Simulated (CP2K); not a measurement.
Two runs for the C K edge of trioxane. Run A: CP2K XAS_TDP, all-electron GAPW, PBEh(45%), aug-cc-pVDZ, TDA, no relativity. Run B differs in one setting.

First lines with a strength over 0.0015. A:

| atom | energy (eV) | states | strength, one atom |
| --- | --- | --- | --- |
| C1 (bonded to 2 O and 2 H), 3 alike | 286.59 | 1 | 0.0280 |
|  | 286.90 | 1 | 0.0432 |
|  | 287.15 | 1 | 0.0261 |
|  | 287.70 | 1 | 0.0165 |
|  | 288.04 | 1 | 0.0022 |

B:

| atom | energy (eV) | states | strength, one atom |
| --- | --- | --- | --- |
| C1 (bonded to 2 O and 2 H), 3 alike | 293.05 | 1 | 0.0274 |
|  | 293.35 | 1 | 0.0423 |
|  | 293.61 | 1 | 0.0255 |
|  | 294.16 | 1 | 0.0162 |
|  | 294.50 | 1 | 0.0022 |

**Question.** Which was it: GW2X switched on, the basis, the functional, scalar relativity switched on?

GW2X switched on. GW2X shifts an atom's lines together and keeps their spacings. Against PBEh(45%) in aug-cc-pVDZ, the leading line moves by +6.46 eV, to 293.05 eV.

Wall times of the underlying runs (CP2K, core-level spectrum, PBEh(45%), all-electron, C3H6O3, 12 atoms, basis aug-cc-pVDZ): 2 runs, 25 to 61 s each, on 2 threads of Arm Neoverse V1, shared host.

[Hosts, paths, dates, database ids (printed as entryN), source tags and the programs' standing remarks are cut or masked in the printed files.]
